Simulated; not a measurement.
## HfSi (model cell, started as CsCl type), mode at q = (0, -0.5, -0.5) of 89.2i cm⁻¹, pattern of space group no. 65: energy from the parent against largest atomic shift, fitted and tested on a withheld row

System: HfSi (model cell, started as CsCl type), mode at q = (0, -0.5, -0.5) of 89.2i cm⁻¹, pattern of space group no. 65, 2 Hf and 2 Si in the cell. Cell as run: a = 3.223, b = 4.558, c = 4.558 Å, angles 90.0, 90.0, 90.0°, 4 atoms. From the study “HfSi (model cell, started as CsCl type): following an unstable mode”.

Method: DFT LDA, scalar-relativistic, plane waves, PAW. Settings shared by all rows: cutoff 420 eV, Methfessel-Paxton occupations, smearing width 0.2 eV. Each path keeps the symmetry of its pattern, so a lower phase may lie along a pattern not tried. Spin-orbit coupling is left out, which can matter for the heavy elements here. The starting cell was built on a prototype and not taken from a measurement, so the phase need not exist.

Computed values, one withheld:

```tsv
largest atomic shift (Å)	energy from the parent (meV/atom)
0	0.00
0.04	?
0.08	-3.99
0.14	-11.08
0.22	-19.60
0.32	-13.48
0.45	65.54
```

Q: Choose a law, fit it, and give the withheld energy from the parent (largest atomic shift = 0.04 Å).

**Law.** Measured from the parent, where it is zero, the energy is expanded in even powers of the amplitude, as for a mode whose two signs are alike. In symbols, E = c2 u² + c4 u⁴ + c6 u⁶, with energy from the parent in meV/atom.

**Fit.** Least squares on 5 rows gives c2 = -669.142, c4 = 5605.5 and c6 = -3470.72.

```tsv
largest atomic shift (Å)	computed	fit	computed − fit
0.08	-3.99	-4.054	0.064
0.14	-11.08	-10.988	-0.092
0.22	-19.60	-19.649	0.049
0.32	-13.48	-13.469	-0.011
0.45	65.54	65.539	0.001
```

The quadratic term is negative, so the parent is unstable along this mode; the fit's minimum lies at u = 0.252 Å, 20.8 meV/atom down.

**Prediction.** At largest atomic shift = 0.04 Å the law predicts -1.056 meV/atom. The computed value is -0.98 meV/atom, 0.076 above the prediction. The row lies between zero, where the law vanishes, and the first fitted row, so this is an interpolation. The miss is 1.4 times the rms residual of the fit, 0.055.

Wall times in the study that this comes from, which may hold more runs than are used here (LDA, HfSi, cutoff 420 eV), all on 4 threads of Arm Neoverse V2, shared host:

| run | atoms | k-mesh | q-mesh | runs | wall time |
| --- | --- | --- | --- | --- | --- |
| SCF | 2 | 6×6×6 | – | 1 | 0.39 s |
| cell relaxation | 2 | 14×14×14 | – | 1 | 5 s |
| SCF | 2 | 14×14×14 | – | 1 | 1 s |
| cell relaxation | 2 | 16×16×16 | – | 1 | 5.6 s |
| DFPT phonons | 2 | 16×16×16 | – | 1 | 15 s |
| DFPT phonons | 2 | 16×16×16 | 4×4×4 | 1 | 11 min |
| SCF | 8 | 12×8×4 | – | 8 | 16 to 19 s each |
| cell relaxation | 8 | 12×8×4 | – | 1 | 5.3 min |
| cell relaxation | 2 | 12×12×16 | – | 2 | 9 to 9.1 s each |
| DFPT phonons | 2 | 12×12×16 | – | 2 | 31 s each |
| SCF | 4 | 14×10×10 | – | 15 | 5.8 to 13 s each |
| cell relaxation | 4 | 14×10×10 | – | 1 | 2.7 min |

[Logs are printed without paths, hosts, clocks, repeated set-up lines and the standing remarks that a program may print on its own settings, such as how far it seeks lower states.]

[Hosts, paths, dates, database ids (printed as entryN), source tags and the programs' standing remarks are cut or masked in the printed files.]
